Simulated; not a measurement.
# H2O on Al(110), shortbridge start, 2x2 cell: photoemission fingerprints, part 3 of 5

Aim: how the adsorbate changes the work function, the valence spectrum and the core levels in H2O on Al(110), shortbridge start, 2x2 cell.

DFT, PBE, plane-wave PAW, default files, scalar-relativistic.

So far, work function, upper face (eV): step 2 (the clean face) 3.95; step 3 (relaxation) 3.46.

## Step 4: Bands by layer

This is the main run. States are solved along the surface zone's path and weighed by where they lie along the normal, since photoemission sees the top layers. The cell holds 4 small cells, so the bands are unfolded.

The input, input.yaml:

```yaml
crystal:
  lattice:
    - [8.08, 0.0, 0.0]
    - [0.0, 5.713422792, 0.0]
    - [0.0, 0.0, 22.713422792]
  atoms:
    - { symbol: H, position: [0.2237512162, -0.0749820478, 0.6612982563] }
    - { symbol: H, position: [1.1473865684, 0.173816146, 0.6706406818] }
    - { symbol: O, position: [0.1170194031, 0.0082342954, 0.6655204886] }
    - { symbol: Al, position: [0.0093140129, -0.0023499738, 0.5812410721] }
    - { symbol: Al, position: [0.5014550992, 3.14707e-05, 0.5793937261] }
    - { symbol: Al, position: [0.0042835065, 0.5006528974, 0.5771888941] }
    - { symbol: Al, position: [0.4970369883, 0.4997116553, 0.578446747] }
    - { symbol: Al, position: [0.2507360934, 0.2498454135, 0.5186197924] }
    - { symbol: Al, position: [0.7530800428, 0.2469631598, 0.5217034718] }
    - { symbol: Al, position: [0.2509210876, 0.7512887004, 0.5188001007] }
    - { symbol: Al, position: [0.7523659003, 0.7512043778, 0.5216302509] }
    - { symbol: Al, position: [0.0, 0.0, 0.45597317] }
    - { symbol: Al, position: [0.5, 0.0, 0.45597317] }
    - { symbol: Al, position: [0.0, 0.5, 0.45597317] }
    - { symbol: Al, position: [0.5, 0.5, 0.45597317] }
    - { symbol: Al, position: [0.25, 0.25, 0.393087197] }
    - { symbol: Al, position: [0.75, 0.25, 0.393087197] }
    - { symbol: Al, position: [0.25, 0.75, 0.393087197] }
    - { symbol: Al, position: [0.75, 0.75, 0.393087197] }
    - { symbol: Al, position: [0.0, 0.0, 0.330201224] }
    - { symbol: Al, position: [0.5, 0.0, 0.330201224] }
    - { symbol: Al, position: [0.0, 0.5, 0.330201224] }
    - { symbol: Al, position: [0.5, 0.5, 0.330201224] }
kpoints:
  mp_grid: { grid: [6, 8, 1] }
scf:
  occupations: { method: fermi_dirac, width: 0.05 }
  n_extra_bands: 27
hamiltonian:
  xc: pbe
  pseudopotentials: { kind: paw }
output:
  forces: true
  write_potential: true
  volumetric_format: []
  dos:
    projected:
      site_lists:
        adsorbate: [0, 1, 2]
        layer_1: [3, 4, 5, 6]
        layer_2: [7, 8, 9, 10]
        layer_3: [11, 12, 13, 14]
        other_layers: [15, 16, 17, 18, 19, 20, 21, 22]
    de: 0.05
    e_range: [-30, 12]
    method: { smearing: { sigma: 0.15, scheme: gaussian } }
  eigenstates:
    kpoints:
      - [0.0, 0.0, 0.0]
      - [-0.125, 0.0, 0.0]
      - [-0.25, 0.0, 0.0]
      - [-0.375, 0.0, 0.0]
      - [0.5, 0.0, 0.0]
      - [0.375, 0.0, 0.0]
      # [... 9 more points ...]
      - [0.0, -0.2, 0.0]
      - [0.0, -0.1, 0.0]
    e_range: [-8.0, 4.0]
    unfold:
      supercell_matrix: [[2, 0, 0], [0, 2, 0], [0, 0, 1]]
      layers:
        axis: 3
        edges: [0.154094, 0.440251, 0.440351, 0.559113, 0.559213, 0.846746]
efield:
  axis: 3
  dipole_correction: true
```

Run with:

```bash
$ dft run input.yaml --threads 4 --pin off --max-ram 12288MiB --backend cpu --events-out ev --progress --plain --runs-dir out
```

Numbers of over 12 decimals in the logs are rounded to 6 here.

Output:

```text
[...]
Crystal: 23 atoms, lattice volume = 1048.553 Å³
Basis set: ecut = 420 eV, 20651 PW (Γ), exchange–correlation on 120×80×320 points (8 copies of the dense FFT grid, shifted against one another)
Bands: 61, of which v1, the nominal top of the filled ones, is band 34 counted from 1 (33 counted from 0)
Symmetry: 1 space group operations
[...]
k-points: 26 of 48 (time reversal used)
[...]
SCF iter   1: F=—  HF=-11344.024812 eV  |F-HF|=—  |Δ(HF+E_count)|=         —  Δρ=1.49e-3  dr2=5.69e-2  ethr=1.77e-3  p=0.095 e·Å  D=1.65e-2 V/Å  ΔV_dip=-0.37 eV  dr2_dipole=6.55e-6  V_vac-E_F(+/−)=3.60/3.98 eV  ⟨swp⟩=8.3  Hψ=9579  notcnv=0  defer=198
[...]
SCF iter   7: F=-11344.021845 eV  HF=-11344.021845 eV  |F-HF|=5.09e-8  |Δ(HF+E_count)|=   7.10e-7  Δρ=1.86e-6  dr2=7.06e-8  ethr=1.47e-10  p=0.141 e·Å  D=2.43e-2 V/Å  ΔV_dip=-0.55 eV  dr2_dipole=5.52e-9  V_vac-E_F(+/−)=3.42/3.97 eV  ⟨swp⟩=40.1  Hψ=19232  notcnv=0
SCF 1 converged in 7 iterations: F = -11344.021845 eV  dr2 = 7.06e-8
[...]
efield: sawtooth ramp at fractional position 0.9504 (kept from the solve that this one continues, or follows in the run), width 0.1000; the density the first Hamiltonian is built on has a dipole p = 0.141 e·Å; the dipole correction subtracts the counter field D = 2.43e-2 V/Å, which shifts the + side's vacuum level by -0.55 eV against the − side's; the planar-averaged density in the ramp window peaks in size at 2.3e-6 e/Å³
[...]
SCF converged after 7 iterations
Free energy (F): -11344.021845 eV
[...]
Internal energy: -11343.938449 eV  (E = F + TS)
E sigma→0 (E₀):  -11343.980147 eV
Entropy (-TS):   -0.083396 eV (-3.626 meV/atom)
Fermi energy:    0.193530 eV
Dipole field:    D = 0.024266 V/Å  (p = 0.140614 e·Å, saw-weighted, corrected)
Work function:   Φ+ = 3.4160 eV   Φ− = 3.9672 eV
[...]
--- Forces (eV/Å), atoms counted from 1 ---
  atom   1  H      0.00138007     0.00127640    -0.00023768
  atom   2  H      0.00326299    -0.00171262    -0.00001819
  atom   3  O     -0.00690656    -0.00190032    -0.00636780
  atom   4  Al     0.00700423    -0.00281181    -0.07245187
  atom   5  Al    -0.00225567    -0.00048073    -0.08991153
  atom   6  Al    -0.01529902     0.00172787    -0.07873801
  atom   7  Al     0.00235092    -0.00162670    -0.06232457
  atom   8  Al     0.00349941    -0.00030286    -0.01769357
  atom   9  Al    -0.00370450     0.01025965    -0.03193403
  atom  10  Al     0.00126530    -0.00098815    -0.01597693
  atom  11  Al    -0.00288592    -0.00610148    -0.02592845
  atom  12  Al    -0.04831164     0.00172644    -0.11535701
  atom  13  Al     0.06978787     0.00687124    -0.07274548
  atom  14  Al    -0.02324267     0.00193847    -0.13597191
  atom  15  Al     0.08506270    -0.00675158    -0.10677995
  atom  16  Al     0.02012380     0.00014043    -0.09562350
  atom  17  Al    -0.05038593     0.00520244    -0.04173857
  atom  18  Al     0.01788496     0.00183252    -0.09657464
  atom  19  Al    -0.04742630    -0.01112564    -0.04247987
  atom  20  Al    -0.01107305    -0.00300752     0.27690582
  atom  21  Al     0.00177570     0.00845949     0.27374588
  atom  22  Al     0.01854321     0.00567741     0.33459596
  atom  23  Al    -0.02051296    -0.00828769     0.22367569
  max |Σ_I F_I| component: 6.98e-5 eV/Å
--- Band table (eV; the first three rows and the last of 26) ---
  k-point 0: bands = [... 30 lower, -0.8308, -0.6562, -0.5863, -0.5741, 0.1026, 0.5580, 0.7460, 0.8699, ... 23 higher]
  k-point 1: bands = [... 30 lower, -0.5977, -0.5713, -0.4589, -0.4363, -0.0177, 0.1008, 0.2091, 0.9603, ... 23 higher]
  k-point 2: bands = [... 30 lower, -0.5651, -0.3932, -0.3024, -0.2275, 0.1227, 0.3666, 0.6349, 0.6980, ... 23 higher]
  k-point 25: bands = [... 30 lower, -0.3798, -0.2499, 0.0435, 0.0541, 0.1135, 0.1279, 1.2865, 1.3045, ... 23 higher]
```

The job ended after 57 s (4 threads of Intel Xeon Platinum 8559C (Emerald Rapids), shared host; peak memory 2.7 GiB).

This step gave:

| Quantity | Value |
| --- | --- |
| free energy | -11344.0218 eV |
| energy at zero smearing | -11343.9801 eV |
| smearing term TS | 0.08340 eV |
| Fermi energy | 0.1935 eV |
| share of occupied states in no projected shell | 0.0147 of the occupied states in the window |
| DOS at the Fermi level | 9.889 states/eV/cell |
| work function, upper face | 3.416 eV |
| work function, lower face | 3.968 eV |

A(k,E), total over k along the path and E. Zero: Fermi level.

Ten even steps from '0' (0.03 eV⁻¹) to '9' (4.89 eV⁻¹), each cell a mean:
```
1221354233542334609323000123150342121
2321322333313533337523200003200122222
1001123010124251291330433330435340011
0000252234573321735133364222221200000
0001111632123007115844125314115422000
2112004133323474031335411463341511222
1242122000001830412271210241124023111
2200110200137132310004233103333000122
0000012366863223220003354333642100000
0000120333100411011223636434140120000
1000100000013133002112421213521002221
1233002023320230003321051240421200011
0032230200022001230000006566002131000
2300033322210002320000035716201202322
0000203000000001110013431181210021000
2101010000000011204443200541230002222
0222020000000110012110016105033100000
0032300000012100050001550000503220000
1301222111210000204565200000130223211
3103111111110001102210000000033123233
3130000000000012030000000000003301233
0330000000000120200000000000000351000
```
Columns: k along the path (Å⁻¹) from 0 to 3.75 (not evenly spaced); rows upwards: E (eV) from -7.7 to 3.7.

A(k,E), top over k along the path and E. Zero: Fermi level.

Ten even steps from '0' (0.01 eV⁻¹) to '9' (0.96 eV⁻¹), each cell a mean:
```
3452576355784466306334000135271463343
4763356666525943436634400115411324544
3114444111136351360231554450666430123
0001564567994321642134586543342301100
1001213854223016115655247416216232111
3223003132322465012346511574441522333
2374233000001721223341210351121034212
4301220100135131420001234213232000244
0000024466752113430001354443623200000
0000231322100101012233346435120240000
2101200000001033002212410113522014432
2344002011100420004442020130232300012
0043430100034000230000002453013131000
3300034444420001420000034304101302333
1000201000000002110013420020200042001
3101000000000012103432100110220002433
1332010000000220001110002001022100001
0033210000013210020000220000113221000
2311233322321000312222101111110222222
3223333333322222212222222111123344333
3210000111110012111000000010011101333
0220000000000120000000000000000110000
```
Columns: k along the path (Å⁻¹) from 0 to 3.75 (not evenly spaced); rows upwards: E (eV) from -7.7 to 3.7.

A(k,E), middle over k along the path and E. Zero: Fermi level.

Values in eV⁻¹, 12 rows by 16 columns, each cell a mean:
```
0.20 0.26 0.34 0.18 0.40 0.38 0.50 0.80 0.85 0.30 0.06 0.22 0.38 0.28 0.32 0.17
0.09 0.11 0.40 0.13 0.36 0.54 0.44 0.99 0.43 0.43 0.49 0.27 0.41 0.51 0.26 0.11
0.10 0.15 0.27 0.50 0.40 0.43 0.65 0.64 0.96 0.45 0.44 0.39 0.31 0.74 0.23 0.14
0.30 0.27 0.43 0.22 0.21 0.70 0.63 0.43 0.52 0.48 0.22 0.48 0.38 0.48 0.24 0.24
0.08 0.05 0.19 0.75 0.93 0.77 0.65 0.22 0.06 0.75 0.58 0.38 0.69 0.22 0.05 0.10
0.08 0.12 0.13 0.32 0.23 0.53 0.37 0.11 0.29 0.71 0.61 0.46 0.70 0.16 0.18 0.13
0.18 0.36 0.26 0.43 0.49 0.25 0.27 0.28 0.27 0.18 0.83 0.75 0.54 0.30 0.13 0.09
0.27 0.08 0.37 0.31 0.17 0.05 0.26 0.27 0.06 0.24 0.76 1.07 0.32 0.22 0.30 0.31
0.22 0.21 0.31 0.03 0.02 0.03 0.26 0.35 0.57 0.43 0.49 1.06 0.46 0.16 0.20 0.25
0.17 0.46 0.22 0.06 0.10 0.22 0.06 0.42 0.20 0.76 0.65 0.15 0.55 0.40 0.18 0.07
0.29 0.31 0.20 0.22 0.19 0.07 0.13 0.35 0.92 0.34 0.04 0.02 0.49 0.41 0.43 0.39
0.45 0.25 0.02 0.03 0.02 0.06 0.20 0.33 0.04 0.02 0.01 0.01 0.04 0.74 0.37 0.21
```
Columns: k along the path (Å⁻¹) from 0 to 3.75 (not evenly spaced); rows upwards: E (eV) from -7.7 to 3.7.

A(k,E), bottom over k along the path and E. Zero: Fermi level.

Values in eV⁻¹, 12 rows by 16 columns, each cell a mean:
```
0.52 0.44 0.69 0.43 0.57 0.64 0.81 0.93 1.08 0.52 0.11 0.50 0.59 0.44 0.55 0.43
0.21 0.28 0.63 0.26 0.58 0.88 0.66 1.17 0.60 0.71 0.87 0.56 0.78 0.83 0.29 0.25
0.20 0.33 0.41 0.88 0.67 0.63 0.83 0.68 1.13 0.90 0.87 0.74 0.62 0.95 0.38 0.26
0.60 0.53 0.51 0.33 0.31 0.86 0.80 0.55 0.65 0.76 0.38 0.82 0.69 0.49 0.51 0.49
0.17 0.09 0.33 0.90 1.15 0.82 0.73 0.43 0.10 0.70 0.94 0.58 0.92 0.38 0.09 0.23
0.18 0.18 0.22 0.41 0.22 0.40 0.53 0.18 0.48 0.81 0.78 0.72 0.75 0.27 0.42 0.30
0.38 0.68 0.46 0.34 0.40 0.44 0.30 0.45 0.41 0.23 0.75 1.07 0.53 0.42 0.19 0.20
0.38 0.13 0.56 0.53 0.41 0.11 0.23 0.41 0.09 0.39 0.98 0.95 0.40 0.37 0.43 0.43
0.37 0.33 0.27 0.05 0.04 0.05 0.36 0.37 0.89 0.65 0.39 0.77 0.65 0.24 0.34 0.43
0.25 0.60 0.25 0.09 0.16 0.34 0.08 0.44 0.20 0.56 0.47 0.12 0.46 0.62 0.25 0.09
0.44 0.29 0.29 0.34 0.29 0.09 0.20 0.35 0.65 0.24 0.03 0.02 0.35 0.44 0.69 0.59
0.57 0.26 0.02 0.04 0.03 0.10 0.31 0.24 0.03 0.02 0.01 0.01 0.03 0.53 0.34 0.39
```
Columns: k along the path (Å⁻¹) from 0 to 3.75 (not evenly spaced); rows upwards: E (eV) from -7.7 to 3.7.

Peaks of A(k,E) at the labelled points: for each region the eleven nearest the zero at most, each over 6 % of that point's highest, less those above the energy where the solved bands run out; weight and spread sum the levels within three half widths or 0.3 eV, so near peaks share levels. Peaks of the spectral function, the first 40 of 176 rows:

```tsv
point	weight on	E (eV)	A (1/eV)	weight near the peak	rms spread of levels (eV)
X	total	-3.48	3.158	1.007	0.024
X	total	-2	2.928	0.907	0.011
X	total	-1.5	0.269	0.038	0.014
X	total	-0.1	3.09	0.957	0
X	total	0.56	1.363	0.45	0.105
X	total	1	1.818	0.59	0.062
X	total	1.62	0.343	0.078	0.059
X	total	2.1	0.269	0.045	0.008
X	total	2.7	2.477	0.861	0.102
X	total	3	0.884	0.398	0.107
X	total	3.22	1.017	0.398	0.107
X	top	-2	0.888	0.276	0.018
X	top	-1.5	0.085	0.013	0.02
X	top	-0.78	0.072	0.016	0.082
X	top	-0.1	0.9	0.278	0
X	top	0.56	0.398	0.133	0.107
X	top	1	0.5	0.162	0.066
X	top	1.62	0.171	0.046	0.072
X	top	2.1	0.112	0.02	0.008
X	top	2.7	1.021	0.349	0.095
X	top	3	0.327	0.139	0.106
X	top	3.22	0.364	0.139	0.106
X	middle	-5.88	0.245	0.059	0.021
X	middle	-4.5	0.755	0.255	0.057
X	middle	-3.48	1.032	0.329	0.022
X	middle	-2	0.601	0.185	0.006
X	middle	-0.1	0.67	0.207	0
X	middle	0.56	0.348	0.116	0.104
X	middle	1	0.462	0.151	0.063
X	middle	2.7	0.436	0.152	0.103
X	middle	3	0.154	0.067	0.108
X	middle	3.22	0.171	0.067	0.108
X	middle	3.64	0.237	0.101	0.072
X	bottom	-3.48	1.384	0.44	0.023
X	bottom	-2	1.438	0.446	0.005
X	bottom	-0.1	1.519	0.471	0
X	bottom	0.56	0.616	0.201	0.104
X	bottom	1	0.855	0.277	0.06
X	bottom	1.62	0.113	0.02	0.028
X	bottom	2.1	0.11	0.018	0.003
```

The DOS has structure finer than the step of the table below, so its rows give means over 2 eV, whole bins alone (the curve runs from -25.5 to 3.73 eV). Peaks (eV: height): total -2.1: 10.5, -0.8: 10.9, 1.6: 12.3, 3.1: 15.8; Al 3p -2.1: 7.75, 0.8: 8.28, 1.7: 8.51, 3.1: 9.04; Al 3s -3.3: 3.13, -0.7: 2.88, 0.0: 3.38, 3.1: 3.04; O 2p -11.2: 4.71, -8.4: 2.87, -6.5: 2.46; H 1s -23.5: 1.57, -11.2: 1.83, -8.4: 0.241, 2.9: 0.403.

Table of DOS by E, zero at the Fermi level; means over each step; values in states/eV/cell:

```tsv
E (eV)	total	Al 3p	Al 3s	O 2p	H 1s	O 2s
-24	1.000	0.0258	0.00648	0.0270	0.221	0.712
-22	3.0e-5	0	0	0	6.5e-6	2.1e-5
-20	0	0	0	0	0	0
-18	0	0	0	0	0	0
-16	0	0	0	0	0	0
-14	0	0	0	0	0	0
-12	0.855	0.00918	0.00159	0.597	0.232	7.0e-6
-10	1.73	0.733	0.831	0.115	0.0401	2.5e-4
-8	4.97	2.45	1.58	0.795	0.0631	0.0586
-6	6.08	3.27	1.93	0.811	0.00533	0.0299
-4	6.74	4.19	2.38	0.0779	0.00357	0.00352
-2	8.22	6.00	2.01	0.0401	0.00760	0.00882
0	9.67	6.44	2.67	0.0323	0.0526	0.0234
2	11.1	7.19	2.37	0.0545	0.223	0.0536
```

This run's widths, added to any smearing of the DOS itself: Gaussian 0.15 eV, Lorentzian 0.05 eV plus 0.08 an eV of depth. Intensity against binding energy, zero at the Fermi level; values in % of the maximum within 13 eV:

```tsv
binding energy (eV)	21.2 eV	150 eV	600 eV	1486.7 eV	9251.7 eV
0	9.77	25.9	51.6	54.1	57.1
2	18.3	49.5	86.6	83.2	79.2
4	17.3	37.0	68.5	72.0	76.7
6	68.6	75.1	77.3	70.4	69.5
8	70.4	73.1	68.2	59.2	56.0
10	20.2	24.6	29.1	29.1	31.4
12	-	17.2	8.90	5.48	3.92
14	-	3.03	2.39	1.87	1.56
16	-	1.82	1.83	1.49	1.17
18	-	1.93	2.30	1.88	1.35
20	-	3.47	4.56	3.69	2.50
22	-	13.0	17.8	14.4	9.42
24	-	33.9	46.6	37.5	24.5
```

Maxima picked by a test of local sharpness, so broad peaks and shoulders can be missing; peaks within 0.45 eV of a curve's cut are left out. Valence peaks, by row, the first 40 of 43 rows:

```tsv
photon energy (eV)	binding energy (eV)	height (% of the maximum within 13 eV)	main shell	its share (%)
21.2	8.4	98.65	O 2p	90
21.2	6.45	100	O 2p	92.4
21.2	3.25	18.44	Al 3p	36.05
21.2	2.1	18.82	Al 3p	47.23
21.2	0.7	19.47	Al 3p	45.9
21.2	0.15	15.05	Al 3p	41.99
150	23.5	42.47	O 2s	95.34
150	11.1	62.46	O 2p	93.19
150	8.4	95.03	O 2p	73.32
150	6.45	100	O 2p	72.13
150	3.2	45.21	Al 3p	52.26
150	2.1	50.57	Al 3p	62.19
150	1.5	41.68	Al 3p	59.86
150	0.75	53.74	Al 3p	59.82
150	0.15	40.81	Al 3p	54.75
600	23.5	58.43	O 2s	98.32
600	11.05	29.19	O 2p	72.29
600	8.35	77.14	Al 3s	38.74
600	6.45	83.78	Al 3s	40.28
600	4.85	76.25	Al 3s	63.76
600	3.25	84.78	Al 3s	60.36
600	2.1	88.8	Al 3s	50.57
600	1.45	76.42	Al 3s	55.12
600	0.7	100	Al 3s	55.06
600	0.15	80.06	Al 3s	60.12
1487	23.5	47.08	O 2s	98.76
1487	8.35	63.17	Al 3s	61.41
1487	6.4	69.57	Al 3s	63.95
1487	5.65	73.9	Al 3s	75.62
1487	4.75	79.68	Al 3s	80.25
1487	3.25	87.38	Al 3s	76.5
1487	2.1	85.54	Al 3s	68.37
1487	1.45	75.98	Al 3s	72.11
1487	0.7	100	Al 3s	71.96
1487	0.15	82.93	Al 3s	75.95
9252	23.5	30.71	O 2s	98.77
9252	8.3	57.27	Al 3s	86.14
9252	4.75	85.67	Al 3s	95.35
9252	3.25	90.93	Al 3s	94
9252	2.1	81.74	Al 3s	91.15
```

The planar mean, electrostatic potential oscillates, so the rows of the table below give means over windows of 1.42 Å about each position, cut where the curve ends. Its maxima inside the range that stand out by 2 % of the span (Å: eV): 1.3: 3.97, 8.9: -4.17, 10.4: -4.19, 11.8: -4.28, 14.5: 1.82. Its minima: 8.2: -5.20, 9.7: -5.24, 11.1: -5.00, 12.5: -5.87, 15.0: 0.476.

From the Fermi level. Table of planar mean, electrostatic potential by z; means over each step:

z (Å), planar mean, electrostatic potential (eV) and a bar from the least value:
```
     0.71       3.86 ##############################
     2.13       3.97 ##############################
     3.55       3.96 ##############################
     4.97       3.86 ##############################
     6.39       1.16 #####################
     7.81      -4.30 ##
     9.23      -4.67 #
    10.65      -4.59 #
    12.07      -4.95 
    13.49      -2.67 ########
    14.91       1.24 #####################
    16.33       3.19 ###########################
    17.75       3.41 ############################
    19.17       3.42 ############################
    20.59       3.42 ############################
    22.01       3.51 ############################
```

The intensity has structure finer than the step of the table below, so its rows give means over 2 eV, whole bins alone (the curve runs from -25.5 to 1.43 eV). Peaks (eV: height): O K -11.1: 78.2, -8.4: 96.1, -6.5: 99.8; O K, E along x -8.4: 198; O K, E along y -11.2: 185; O K, E along z -6.4: 230; Al K-beta -2.2: 100.0.

Shapes are the site's partial DOS without matrix elements, which overweights lines from ligand s bands. Intensity against emission energy less the core level's binding energy, zero at the Fermi level; means over each step; 7 of 9 lines; values in % of the unpolarised maximum:

```tsv
emission energy less the core level's binding energy (eV)	O K	O K, E along x	O K, E along y	O K, E along z	Al K-beta	Al K-beta, E along x	Al K-beta, E along y
-24	1.67	3.48	1.19	0.332	0.405	0.319	0.268
-22	1.18	2.16	1.03	0.348	0.390	0.339	0.323
-20	0.796	0.971	1.02	0.399	0.400	0.385	0.409
-18	1.06	1.04	1.58	0.548	0.526	0.518	0.561
-16	1.85	1.61	3.11	0.833	0.772	0.767	0.834
-14	4.90	3.60	9.60	1.49	1.31	1.31	1.43
-12	40.1	21.9	93.6	4.78	3.33	3.30	3.64
-10	46.7	49.2	76.2	14.8	15.1	15.6	16.5
-8	77.8	139	30.6	64.3	36.2	36.8	39.2
-6	73.5	32.6	18.2	170	52.6	52.6	59.1
-4	15.6	6.60	4.33	35.8	69.4	68.1	82.2
-2	6.64	4.26	2.94	12.7	95.0	89.2	93.2
0	2.72	2.06	1.54	4.44	49.7	46.0	42.6
```

Sums over each group's atoms; left-over states aren't shared out by site. Site centres, by row:

```tsv
group	element	shell	occupied states	centre of occupied part (eV)	centre up to the window's top (eV)
adsorbate	H	1s	1.18	-14.93	-8.082
adsorbate	O	2s	1.646	-21.2	-19.03
adsorbate	O	2p	4.956	-8.337	-7.911
layer 1	Al	3s	4.288	-4.523	-2.706
layer 1	Al	3p	7.57	-3.511	-0.9832
layer 2	Al	3s	3.7	-4.939	-2.44
layer 2	Al	3p	8.245	-4.217	-2.003
layer 3	Al	3s	3.618	-4.988	-2.388
layer 3	Al	3p	8.153	-4.365	-2.1
other layers	Al	3s	8.311	-4.509	-2.547
other layers	Al	3p	15.35	-3.717	-1.221
```

Window up to 3.7 eV. Shell moments, by row:

```tsv
element	shell	occupied states an atom	centre of occupied part (eV)	rms width of occupied part (eV)	centre up to the window's top (eV)	rms width up to the window's top (eV)
H	1s	0.59	-14.93	6.975	-8.082	10.1
O	2s	1.646	-21.2	5.911	-19.03	8.806
O	2p	4.956	-8.337	2.779	-7.911	3.432
Al	3s	0.9959	-4.679	2.922	-2.527	3.945
Al	3p	1.966	-3.917	2.75	-1.485	3.646
```

Shapes are the site's partial DOS without matrix elements, which overweights lines from ligand s bands. Emission peaks, by row:

```tsv
line	energy (eV)	height (%)
O K	-11.1	78.42
O K	-8.35	96.18
O K	-6.45	100
O K, E along x	-11.05	41.95
O K, E along x	-8.35	197.8
O K, E along y	-11.15	185.3
O K, E along y	-8.4	37.61
O K, E along y	-6.6	25.9
O K, E along z	-6.35	230.4
Al K-beta	-2.15	100
Al K-beta, E along x	-2.25	91.48
Al K-beta, E along y	-2.25	101.6
Al K-beta, E along z	-5.3	51.71
Al K-beta, E along z	-2	107.6
Al K-beta, E along z	-0.9	106.7
Al L2,3	-4.7	98.77
Al L2,3	-3.2	98.75
Al L2,3	-0.7	100
```

The spectra weight each projected shell by its atomic cross section (Dirac–Hartree–Slater) and angular factor, for unpolarised light with the analyser at 45° from the beam. Broadening, on top of any smearing of the DOS itself: a Gaussian of 0.15 eV and a Lorentzian of 0.05 eV plus 0.08 times the binding energy (full widths), Fermi edge at 300 K. Each atom is damped by exp[−depth/(λ cos θ)], θ = 45° from the normal, λ from the universal curve. Curves are cut 10 eV under the photon energy, above any shell that the free atom's threshold puts out of reach, or at the lower edge of the window: 11.2 eV at 21.2 eV, 25.5 eV at 150 eV, 25.5 eV at 600 eV, 25.5 eV at 1486.7 eV and 25.5 eV at 9251.7 eV. Dipole terms alone, which is rough above 3 keV; no background, satellites or final-state effects.

Share of each shell in the spectrum's area (%), by photon energy:

```tsv
shell	21.2 eV	150 eV	600 eV	1486.7 eV	9251.7 eV
H 1s	5.4	0.5	0.1	0.0	0.0
O 2s	0.0	18.2	20.5	17.9	12.4
O 2p	75.4	41.1	12.0	4.7	0.6
Al 3s	8.6	16.9	43.2	61.0	82.6
Al 3p	10.6	23.3	24.2	16.3	4.4
```

Cross sections used, in Mb an electron:

```tsv
shell	21.2 eV	150 eV	600 eV	1486.7 eV	9251.7 eV
H 1s	1.9	0.0055	6.2e-5	3.0e-6	6.0e-9
O 2s	-	0.15	0.0091	9.4e-4	4.8e-6
O 2p	2.7	0.098	0.0014	6.3e-5	5.3e-8
Al 3s	0.15	0.028	0.0025	3.5e-4	2.9e-6
Al 3p	0.070	0.018	6.3e-4	4.0e-5	5.9e-8
```

(Continued in part 4 of 5.)

[Logs are printed without paths, hosts, clocks, repeated set-up lines and the standing remarks that a program may print on its own settings, such as how far it seeks lower states.]

[Hosts, paths, dates, database ids (printed as entryN), source tags and the programs' standing remarks are cut or masked in the printed files.]

[Maps of the electrostatic potential energy from the program leave out the sawtooth potential of an applied field or a dipole correction, so their vacuum need not be flat; work functions include it.]
